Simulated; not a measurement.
**Photoemission of the MXene Zr3N2 with OH ends**

Wanted: the XPS lines and the band structure of the MXene Zr3N2 with OH ends.

Main program and level: unnamed code; DFT, PBEsol, plane-wave PAW, default files, scalar-relativistic.

## Step 1: The starting structure

The cell holds 9 atoms: 2 H, 2 O, 3 Zr and 2 N. Cell: a = 3.300 Å, b = 3.300 Å, c = 24.260 Å, α = 90.0°, β = 90.0°, γ = 120.0°. It derives from Zr3N2. How the cell was made: MXene sheet; termination: OH; lattice typed at the start. Regions: L1, 1 atom (1 H); L2, 1 atom (1 O); L3, 1 atom (1 Zr); mid, 3 atoms (2 N and 1 Zr); rest, 3 atoms (1 Zr, 1 O and 1 H). Vacuum lies along c.

## Step 2: Relaxation

The cut or typed positions aren't at rest, and spectra shift with geometry, so the relaxation comes first.

input.yaml

```yaml
crystal:
  lattice:
    - [3.3, 0.0, 0.0]
    - [-1.65, 2.8578838325, 0.0]
    - [0.0, 0.0, 24.26]
  atoms:
    - { symbol: H, position: [0.666666667, 0.333333333, 0.690849134] }
    - { symbol: O, position: [0.666666667, 0.333333333, 0.650453421] }
    - { symbol: Zr, position: [0.333333333, 0.666666667, 0.598928277] }
    - { symbol: "N", position: [0.0, 0.0, 0.549464138] }
    - { symbol: Zr, position: [0.666666667, 0.333333333, 0.5] }
    - { symbol: "N", position: [0.333333333, 0.666666667, 0.450535862] }
    - { symbol: Zr, position: [0.0, 0.0, 0.401071723] }
    - { symbol: O, position: [0.666666667, 0.333333333, 0.349546579] }
    - { symbol: H, position: [0.666666667, 0.333333333, 0.309150866] }
kpoints:
  mp_grid: { grid: [12, 12, 1] }
scf:
  occupations: { method: fermi_dirac, width: 0.05 }
  n_extra_bands: 9
hamiltonian:
  xc: pbesol
  pseudopotentials: { kind: paw }
output:
  forces: true
  write_potential: true
  volumetric_format: []
relax:
  f_tol: 0.03
  max_steps: 45
  cell: { fix: [c, alpha, beta] }
```

Started as:

```console
$ dft run input.yaml --threads 4 --pin off --max-ram 6144MiB --backend cpu --events-out ev --progress --plain --runs-dir out
```

Numbers of over 12 decimals in the logs are rounded to 6 here.

What it wrote:

```text
scf.n_extra_bands = 9 over 30 filled bands (N_el = 60.0): the run solves 39 bands
Engine: dft, aarch64-unknown-linux-gnu
Pseudopotentials: kind: paw
Pseudopotential: H, paw, valence charge 1, recommended cutoff 420 eV (normal), H.paw
Pseudopotential: O, paw, valence charge 6, recommended cutoff 420 eV (normal), O.paw
Pseudopotential: Zr, paw, valence charge 12, recommended cutoff 420 eV (normal), Zr.paw
Pseudopotential: N, paw, valence charge 5, recommended cutoff 420 eV (normal), N.paw
Functional definition: PBEsol
  exchange = pbesol_x
  correlation = pbesol_c
Crystal: 9 atoms, lattice volume = 228.796 Å³
Basis set: ecut = 420 eV, 4533 PW (Γ), exchange–correlation on 48×48×360 points (8 copies of the dense FFT grid, shifted against one another)
Bands: 39, of which v1, the nominal top of the filled ones, is band 30 counted from 1 (29 counted from 0)
Symmetry: 12 space group operations
Space group: P-3m1 (ITA 164), of the structure as read, at distance tolerance 6.1e-5 Å
k-points: 19 of 144
Non-local potential: H, projectors of the file, l = 0: 2, l = 1: 1
Non-local potential: O, projectors of the file, l = 0: 2, l = 1: 2, l = 2: 1
Non-local potential: Zr, projectors of the file, l = 0: 3, l = 1: 2, l = 2: 2, l = 3: 2
Non-local potential: N, projectors of the file, l = 0: 2, l = 1: 2, l = 2: 1
PAW form: soft (Blöchl's): semilocal exchange-correlation on the pseudo side does not see the compensation charge
PAW frozen core: O, regenerated for the run's functional, and the local potential with it (the file was generated under x = pbe(κ = 0.804, μ = 0.219515), c = pbe(β = 0.066725))
PAW frozen core: Zr, regenerated for the run's functional, and the local potential with it (the file was generated under x = pbe(κ = 0.804, μ = 0.219515), c = pbe(β = 0.066725))
PAW frozen core: N, regenerated for the run's functional, and the local potential with it (the file was generated under x = pbe(κ = 0.804, μ = 0.219515), c = pbe(β = 0.066725))
PAW one-centre angular grid: H, 110 points (default); XC on 64 Gauss nodes
PAW one-centre angular grid: O, 110 points (default); XC on 64 Gauss nodes
PAW one-centre angular grid: Zr, 590 points (default); XC on 64 Gauss nodes
PAW one-centre angular grid: N, 110 points (default); XC on 64 Gauss nodes
Initial density: superposition of atomic densities (neutral atoms: chi_scale 0, normalization atom), corrected by the library's trained network
Initial wavefunctions: pseudopotential atomic-orbital guess
Functional: x = pbesol(κ = 0.804, μ = 0.123457), c = pbesol(β = 0.046)
SCF iter   1: F=—  HF=-14306.032523 eV  |F-HF|=—  |Δ(HF+E_count)|=         —  Δρ=7.42e-3  dr2=6.30e-1  ethr=1.77e-3  ⟨swp⟩=7.9  Hψ=3524  notcnv=0  defer=1
preconditioner: auto → LDOS  [metal: Δε(μ)=0.084 eV  Ē_g=10.643 eV  σ=0.050 eV  W_gap=0.39  n_scr=16 (ndim 8)  ℏωp=14.7 eV  f_vac=0.563  D(μ)=2.02/eV (n_scr^D=8)  β→1.0]
SCF iter   2: F=—  HF=-14305.998237 eV  |F-HF|=—  |Δ(HF+E_count)|=   3.43e-2  Δρ=5.37e-3  dr2=6.33e-2  ethr=1.05e-3  ⟨swp⟩=2.5  Hψ=1320  notcnv=0  defer=27
SCF iter   3: F=—  HF=-14305.987829 eV  |F-HF|=—  |Δ(HF+E_count)|=   1.04e-2  Δρ=2.18e-3  dr2=3.24e-2  ethr=1.05e-4  ⟨swp⟩=2.5  Hψ=1216  notcnv=0  defer=27
SCF iter   4: F=—  HF=-14305.985937 eV  |F-HF|=—  |Δ(HF+E_count)|=   1.89e-3  Δρ=7.36e-4  dr2=9.35e-3  ethr=5.40e-5  ⟨swp⟩=2.6  Hψ=877  notcnv=0  defer=27
SCF iter   5: F=—  HF=-14305.985855 eV  |F-HF|=—  |Δ(HF+E_count)|=   8.20e-5  Δρ=2.44e-4  dr2=4.10e-4  ethr=1.56e-5  ⟨swp⟩=2.1  Hψ=793  notcnv=0  defer=27
SCF iter   6: F=—  HF=-14305.986004 eV  |F-HF|=—  |Δ(HF+E_count)|=   1.49e-4  Δρ=9.54e-5  dr2=1.12e-4  ethr=6.83e-7  ⟨swp⟩=2.4  Hψ=1112  notcnv=0  defer=27
SCF iter   7: F=—  HF=-14305.986028 eV  |F-HF|=—  |Δ(HF+E_count)|=   2.38e-5  Δρ=3.19e-5  dr2=9.11e-6  ethr=1.87e-7  ⟨swp⟩=2.5  Hψ=1046  notcnv=0  defer=27
SCF iter   8: F=—  HF=-14305.986273 eV  |F-HF|=—  |Δ(HF+E_count)|=   2.46e-4  Δρ=1.76e-5  dr2=3.50e-6  ethr=1.52e-8  ⟨swp⟩=2.5  Hψ=1156  notcnv=0  defer=27
SCF iter   9: F=—  HF=-14305.986274 eV  |F-HF|=—  |Δ(HF+E_count)|=   6.82e-7  Δρ=6.31e-6  dr2=2.15e-7  ethr=5.84e-9  ⟨swp⟩=2.3  Hψ=968  notcnv=0  defer=27
SCF iter  10: F=-14305.986274 eV  HF=-14305.986274 eV  |F-HF|=1.25e-9  |Δ(HF+E_count)|=   1.54e-7  Δρ=2.55e-6  dr2=1.48e-8  ethr=1.67e-10  ⟨swp⟩=11.2  Hψ=5397  notcnv=0
SCF 1 converged in 10 iterations: F = -14305.986274 eV  dr2 = 1.48e-8
  greatest PAW one-centre occupation: 0.996 electrons in one spin orbital (limit 2), on the Zr atom at site 6 (counted from 0), in its partial waves of l = 0
relax step   1: F+E_penalty+E_count = -14305.98627411 eV  Δ(F+E_penalty+E_count) = +0.000e0 eV  max|allowed force component| = 1.244e0 eV/Å  Δτ_max = 0.0000 Å  P = +0.495 GPa  Ω = 228.796 Å³  fix = [c, alpha, beta]  reactions: c +3.981 GPa  (10 SCF iters, dr2 threshold 1.00e-7 eV, accepted)
Crystal: 9 atoms, lattice volume = 219.595 Å³
Basis set: ecut = 420 eV, 4377 PW (Γ), exchange–correlation on 48×48×360 points (8 copies of the dense FFT grid, shifted against one another)
Initial density: handed on by an earlier stage of this run
Initial wavefunctions: those handed on with the density
iter 1 solved again at ethr=3.03e-3 eV; its pass at ethr=3.10e-3 eV (dr2=1.82e0 eV) is discarded
SCF iter   1: F=—  HF=-14306.536090 eV  |F-HF|=—  |Δ(HF+E_count)|=         —  Δρ=2.50e-2  dr2=1.84e0  ethr=3.03e-3  ⟨swp⟩=1.1  Hψ=4462  notcnv=0
preconditioner: auto → LDOS  [metal: Δε(μ)=0.033 eV  Ē_g=9.206 eV  σ=0.050 eV  W_gap=0.16  n_scr=16 (ndim 8)  ℏωp=14.2 eV  f_vac=0.538  D(μ)=2.82/eV (n_scr^D=10)  β→1.0]
SCF iter   2: F=—  HF=-14306.354375 eV  |F-HF|=—  |Δ(HF+E_count)|=   1.82e-1  Δρ=7.74e-3  dr2=6.02e-1  ethr=3.03e-3  ⟨swp⟩=3.8  Hψ=1366  notcnv=0
SCF iter   3: F=—  HF=-14306.294465 eV  |F-HF|=—  |Δ(HF+E_count)|=   5.99e-2  Δρ=3.18e-3  dr2=7.31e-2  ethr=1.00e-3  ⟨swp⟩=2.7  Hψ=1253  notcnv=0  defer=26
SCF iter   4: F=—  HF=-14306.288291 eV  |F-HF|=—  |Δ(HF+E_count)|=   6.17e-3  Δρ=1.50e-3  dr2=1.87e-2  ethr=1.22e-4  ⟨swp⟩=2.3  Hψ=1164  notcnv=0  defer=26
SCF iter   5: F=—  HF=-14306.286793 eV  |F-HF|=—  |Δ(HF+E_count)|=   1.50e-3  Δρ=5.07e-4  dr2=3.45e-3  ethr=3.11e-5  ⟨swp⟩=2.2  Hψ=975  notcnv=0  defer=26
SCF iter   6: F=—  HF=-14306.286514 eV  |F-HF|=—  |Δ(HF+E_count)|=   2.79e-4  Δρ=1.14e-4  dr2=1.09e-4  ethr=5.75e-6  ⟨swp⟩=2.1  Hψ=899  notcnv=0  defer=26
SCF iter   7: F=—  HF=-14306.286746 eV  |F-HF|=—  |Δ(HF+E_count)|=   2.31e-4  Δρ=5.60e-5  dr2=3.44e-5  ethr=1.81e-7  ⟨swp⟩=2.2  Hψ=1096  notcnv=0  defer=26
[...]
relax step   4: F+E_penalty+E_count = -14306.29844658 eV  Δ(F+E_penalty+E_count) = -4.385e-3 eV  max|allowed force component| = 7.726e-2 eV/Å  Δτ_max = 0.0099 Å  P = +0.038 GPa  Ω = 218.019 Å³  energy of the carried Pulay correction = +1.495e-2 eV  fix = [c, alpha, beta]  reactions: c +0.140 GPa  (7 SCF iters, dr2 threshold 9.00e-7 eV, accepted)
[...]
relax step   5: F+E_penalty+E_count = -14306.29916191 eV  Δ(F+E_penalty+E_count) = -7.153e-4 eV  max|allowed force component| = 4.500e-2 eV/Å  Δτ_max = 0.0162 Å  P = -0.241 GPa  Ω = 217.762 Å³  energy of the carried Pulay correction = +1.531e-2 eV  fix = [c, alpha, beta]  reactions: c -0.249 GPa  (7 SCF iters, dr2 threshold 3.73e-7 eV, accepted)
[...]
relax step   6: F+E_penalty+E_count = -14306.30016513 eV  Δ(F+E_penalty+E_count) = -1.003e-3 eV  max|allowed force component| = 5.009e-3 eV/Å  Δτ_max = 0.0059 Å  P = +0.020 GPa  Ω = 217.449 Å³  energy of the carried Pulay correction = +1.576e-2 eV  fix = [c, alpha, beta]  reactions: c +0.052 GPa  (6 SCF iters, dr2 threshold 1.40e-7 eV, accepted)
[...]
relax step   7: F+E_penalty+E_count = -14306.28782287 eV  Δ(F+E_penalty+E_count) = +1.234e-2 eV  max|allowed force component| = 3.189e-3 eV/Å  Δτ_max = 0.0000 Å  P = -0.068 GPa  Ω = 217.449 Å³  fix = [c, alpha, beta]  reactions: c -0.013 GPa  stress off target by 9.50e-2 GPa on what of the cell is left free  SCF on the basis re-selected at this cell (its energy is not comparable with the rows above)  (8 SCF iters)
[...]
relax step   8: F+E_penalty+E_count = -14306.28844501 eV  Δ(F+E_penalty+E_count) = -6.221e-4 eV  max|allowed force component| = 1.750e-2 eV/Å  Δτ_max = 0.0033 Å  P = +0.000 GPa  Ω = 217.098 Å³  energy of the carried Pulay correction = +5.253e-4 eV  fix = [c, alpha, beta]  reactions: c -0.009 GPa  (7 SCF iters, dr2 threshold 2.25e-8 eV, accepted)
iter 1 solved again at ethr=2.29e-7 eV; its pass at ethr=3.10e-3 eV (dr2=1.38e-4 eV) is discarded
SCF iter   1: F=—  HF=-14306.288019 eV  |F-HF|=—  |Δ(HF+E_count)|=         —  Δρ=8.93e-6  dr2=2.85e-8  ethr=2.29e-7  ⟨swp⟩=4.1  Hψ=5820  notcnv=0
eigensolver tolerance schedule: the retry pair's looser diagonalisation over-reported the residual by 4825.96 of it (diagonalisation noise at 0.56 of the residual, at the tolerance the schedule requests for it); recorded, not acted on — ethr = c·dr2/N_el stays at c = 1.0e-1
preconditioner: auto → LDOS  [metal: Δε(μ)=0.105 eV  Ē_g=10.784 eV  σ=0.050 eV  W_gap=0.46  n_scr=16 (ndim 8)  ℏωp=15.1 eV  f_vac=0.553  D(μ)=2.19/eV (n_scr^D=10)  β→1.0]
SCF iter   2: F=—  HF=-14306.287890 eV  |F-HF|=—  |Δ(HF+E_count)|=   1.29e-4  Δρ=3.62e-6  dr2=2.29e-8  ethr=4.75e-11  ⟨swp⟩=4.2  Hψ=1956  notcnv=0
SCF iter   3: F=—  HF=-14306.287890 eV  |F-HF|=—  |Δ(HF+E_count)|=   5.94e-9  Δρ=1.31e-6  dr2=3.83e-9  ethr=3.81e-11  ⟨swp⟩=2.2  Hψ=1100  notcnv=0
SCF iter   4: F=—  HF=-14306.287890 eV  |F-HF|=—  |Δ(HF+E_count)|=   1.69e-9  Δρ=2.78e-7  dr2=4.88e-10  ethr=6.38e-12  ⟨swp⟩=2.2  Hψ=1068  notcnv=0
SCF iter   5: F=—  HF=-14306.287890 eV  |F-HF|=—  |Δ(HF+E_count)|=  1.20e-10  Δρ=2.07e-7  dr2=3.51e-10  ethr=1.00e-12  ⟨swp⟩=2.3  Hψ=1094  notcnv=0
SCF iter   6: F=-14306.287890 eV  HF=-14306.287890 eV  |F-HF|=4.00e-11  |Δ(HF+E_count)|=  1.15e-10  Δρ=1.39e-7  dr2=6.58e-11  ethr=1.00e-12  ⟨swp⟩=9.3  Hψ=4453  notcnv=0
SCF 9 converged in 6 iterations: F = -14306.287890 eV  dr2 = 6.58e-11
relax step   9: F+E_penalty+E_count = -14306.28789024 eV  Δ(F+E_penalty+E_count) = +5.548e-4 eV  max|allowed force component| = 1.726e-2 eV/Å  Δτ_max = 0.0000 Å  P = -0.002 GPa  Ω = 217.098 Å³  fix = [c, alpha, beta]  reactions: c -0.010 GPa  stress off target by 1.96e-3 GPa on what of the cell is left free  SCF on the basis re-selected at this cell (its energy is not comparable with the rows above)  (6 SCF iters)
basis re-selected at this cell: Δ(F+E_penalty+E_count) = +5.548e-4 eV, ΔP = -0.002 GPa vs the last step (what re-selecting the basis moved, of the pressure what is left beyond the Pulay correction that the steps carried, after the strain that the cell walked since its last selection, with what the two solves' SCF thresholds leave and, on support functions, any second-order correction that the steps lacked; it is no m [...]
WARN: The output density's exchange-correlation potential varies sharply where the density is thin. Do not read a vacuum level from v_tot or v_xc, or from such a field of the output density. On a cell that repeats whose density bears no net charge and no dipole along the vacuum's axis use v_es (v_loc + v_h of the components); under efield.dipole_correction with no amplitude use v_es + v_field, which holds any externa [...]
SCF converged after 6 iterations
Free energy (F): -14306.287890 eV
Harris-Foulkes:  -14306.287890 eV  (|F-HF|=4.00e-11)
Internal energy: -14306.269504 eV  (E = F + TS)
E sigma→0 (E₀):  -14306.278697 eV
Entropy (-TS):   -0.018386 eV (-2.043 meV/atom)
Fermi energy:    5.002266 eV
--- Per-component energies (eV) ---
  E_band       = -802.490863
  E_kinetic    = 1651.230024
  E_local      = -60206.800634  (includes V_loc(G=0)·N_el)
  E_nonlocal   = 431.243267
  E_hartree    = 29308.432422
  E_xc         = -769.520279
  E_vxc        = -940.686353  (∫ρ·V_xc dr)
  E_paw        = -9250.229666  (= ΣΔE_a)
  E_vpaw       = -354.343320  (= ΣTr[D̂ρ^β])
  E_aug_tail   = 0.002865  (compensation charges beyond the density's cutoff)
  E_ewald      = 24528.748561
  E_core_change = 0.623935  (= ΣΔE_core)
  E_smearing   = -0.018386  (= −TS)
  E_closure    = -0.000000  (closes the sum)
  Σ components = -14306.287890   (vs F -14306.287890, Δ=0.00e0)
--- Forces (eV/Å), atoms counted from 1 ---
  atom   1  H      0.00000000    -0.00000000    -0.01401248
  atom   2  O      0.00000000    -0.00000000     0.01725689
  atom   3  Zr     0.00000000     0.00000000    -0.00142635
  atom   4  N      0.00000000    -0.00000000    -0.00108677
  atom   5  Zr     0.00000000     0.00000000     0.00000000
  atom   6  N      0.00000000     0.00000000     0.00108677
  atom   7  Zr    -0.00000000    -0.00000000     0.00142635
  atom   8  O      0.00000000     0.00000000    -0.01725689
  atom   9  H     -0.00000000    -0.00000000     0.01401248
  max |Σ_I F_I| component: 2.89e-19 eV/Å
--- Stress (GPa, compression-positive) ---
        0.001958       0.000000       0.000000
        0.000000       0.001958      -0.000000
        0.000000      -0.000000      -0.009664
  P = ⅓ Tr σ = -0.0019 GPa (-0.019 kbar)
--- Band table (eV; the first three rows and the last of 19) ---
  k-point 0: bands = [... 26 lower, 1.1569, 1.1569, 4.4952, 4.7491, 4.7491, 4.8213, 4.8465, 5.5804, ... 5 higher]
  k-point 1: bands = [... 26 lower, 0.8194, 1.0617, 4.3197, 4.6214, 4.9007, 4.9223, 5.0277, 5.6317, ... 5 higher]
  k-point 2: bands = [... 26 lower, 0.4674, 0.8789, 3.5998, 4.8656, 5.1080, 5.3518, 5.4043, 5.4640, ... 5 higher]
  k-point 18: bands = [... 26 lower, -0.0812, -0.0812, 5.4126, 5.4688, 5.4688, 6.0530, 6.6343, 6.6343, ... 5 higher]
--- Relaxed structure (7 steps of the walk, 7 accepted, 2 SCFs on fresh bases) ---
  F+E_penalty+E_count = -14306.28789024 eV   max|allowed force component| = 1.726e-2 eV/Å   (the final SCF, on the basis selected at the relaxed cell)
  cell:  # Å, volume = 217.0976 Å³
    - [3.214525, 0.0, 0]
    - [-1.607262, 2.783860, 0]
    - [0, 0, 24.26]
  atoms:
    - { symbol: H, position: [0.666667, 0.333333, 0.700739] }
    - { symbol: O, position: [0.666667, 0.333333, 0.660321] }
    - { symbol: Zr, position: [0.333333, 0.666667, 0.604973] }
    - { symbol: N, position: [1.130782709644244e-17, 8.223874253131732e-18, 0.554890] }
    - { symbol: Zr, position: [0.666667, 0.333333, 0.5] }
    - { symbol: N, position: [0.333333, 0.666667, 0.445110] }
    - { symbol: Zr, position: [1.130782709643734e-17, 8.223874253131732e-18, 0.395027] }
    - { symbol: O, position: [0.666667, 0.333333, 0.339679] }
    - { symbol: H, position: [0.666667, 0.333333, 0.299261] }
```

Wall time 25 s (4 threads of Arm Neoverse V2, shared host); peak memory 0.7 GiB.

Step by step:

```
step  energy less that of the first step (eV)  largest force component (eV/Å)  pressure (GPa)  volume (Å³)
   1                                   0.0000                          1.2440            0.49       228.80
   2                                  -0.3005                          0.2414            0.02       219.60
   3                                  -0.3078                          0.1267           -0.24       219.24
   4                                  -0.3122                          0.0773            0.04       218.02
   5                                  -0.3129                          0.0450           -0.24       217.76
   6                                  -0.3139                          0.0050            0.02       217.45
  7*                                  -0.3015                          0.0032           -0.07       217.45
   8                                  -0.3022                          0.0175            0.00       217.10
  9*                                  -0.3016                          0.0173            0.00       217.10
```

Relaxation steps marked * repeat the geometry before them on a plane-wave basis chosen anew for their cell, so energy and pressure can jump there.

Forces are held to the 12 operations that the run works with; a distortion that breaks them can't arise in this run.

```
cell as run  before  after  change
      a (Å)   3.300  3.215  -2.6 %
      b (Å)   3.300  3.215  -2.6 %
```

The atoms that moved most (Å, along periodic axes as changes of fractional coordinates times the final cell, across vacuum about the mean position):

```
atom     dx     dy      dz  length
  H9  0.000  0.000  -0.240   0.240
  H1  0.000  0.000   0.240   0.240
  O2  0.000  0.000   0.239   0.239
  O8  0.000  0.000  -0.239   0.239
 Zr3  0.000  0.000   0.147   0.147
 Zr7  0.000  0.000  -0.147   0.147
  N4  0.000  0.000   0.132   0.132
  N6  0.000  0.000  -0.132   0.132
```

Final coordinates:

```cif
data_structure
_symmetry_space_group_name_H-M 'P 1'
_symmetry_Int_Tables_number 1
_cell_length_a 3.2145
_cell_length_b 3.2145
_cell_length_c 24.2600
_cell_angle_alpha 90.000
_cell_angle_beta 90.000
_cell_angle_gamma 120.000
_cell_volume 217.10
loop_
_atom_site_label
_atom_site_type_symbol
_atom_site_fract_x
_atom_site_fract_y
_atom_site_fract_z
_atom_site_occupancy
H1 H 0.66667 0.33333 0.70074 1
O2 O 0.66667 0.33333 0.66032 1
Zr3 Zr 0.33333 0.66667 0.60497 1
N4 N 0.00000 0.00000 0.55489 1
Zr5 Zr 0.66667 0.33333 0.50000 1
N6 N 0.33333 0.66667 0.44511 1
Zr7 Zr 0.00000 0.00000 0.39503 1
O8 O 0.66667 0.33333 0.33968 1
H9 H 0.66667 0.33333 0.29926 1
```

This step gave:

- free energy: -14306.2879 eV
- energy at zero smearing: -14306.2787 eV
- smearing term TS: 0.01839 eV
- Fermi energy: 5.002 eV
- symmetry operations: 12
- pressure: -0.001916 GPa
- work function, upper face: 2.449 eV
- work function, lower face: 2.449 eV

The relaxation ends with a largest force component of 0.017 eV/Å.

[end of part 1 of 4]

[Logs are printed without paths, hosts, clocks, repeated set-up lines and the standing remarks that a program may print on its own settings, such as how far it seeks lower states.]

[Hosts, paths, dates, database ids (printed as entryN), source tags and the programs' standing remarks are cut or masked in the printed files.]

[Maps of the electrostatic potential energy from the program leave out the sawtooth potential of an applied field or a dipole correction, so their vacuum need not be flat; work functions include it.]
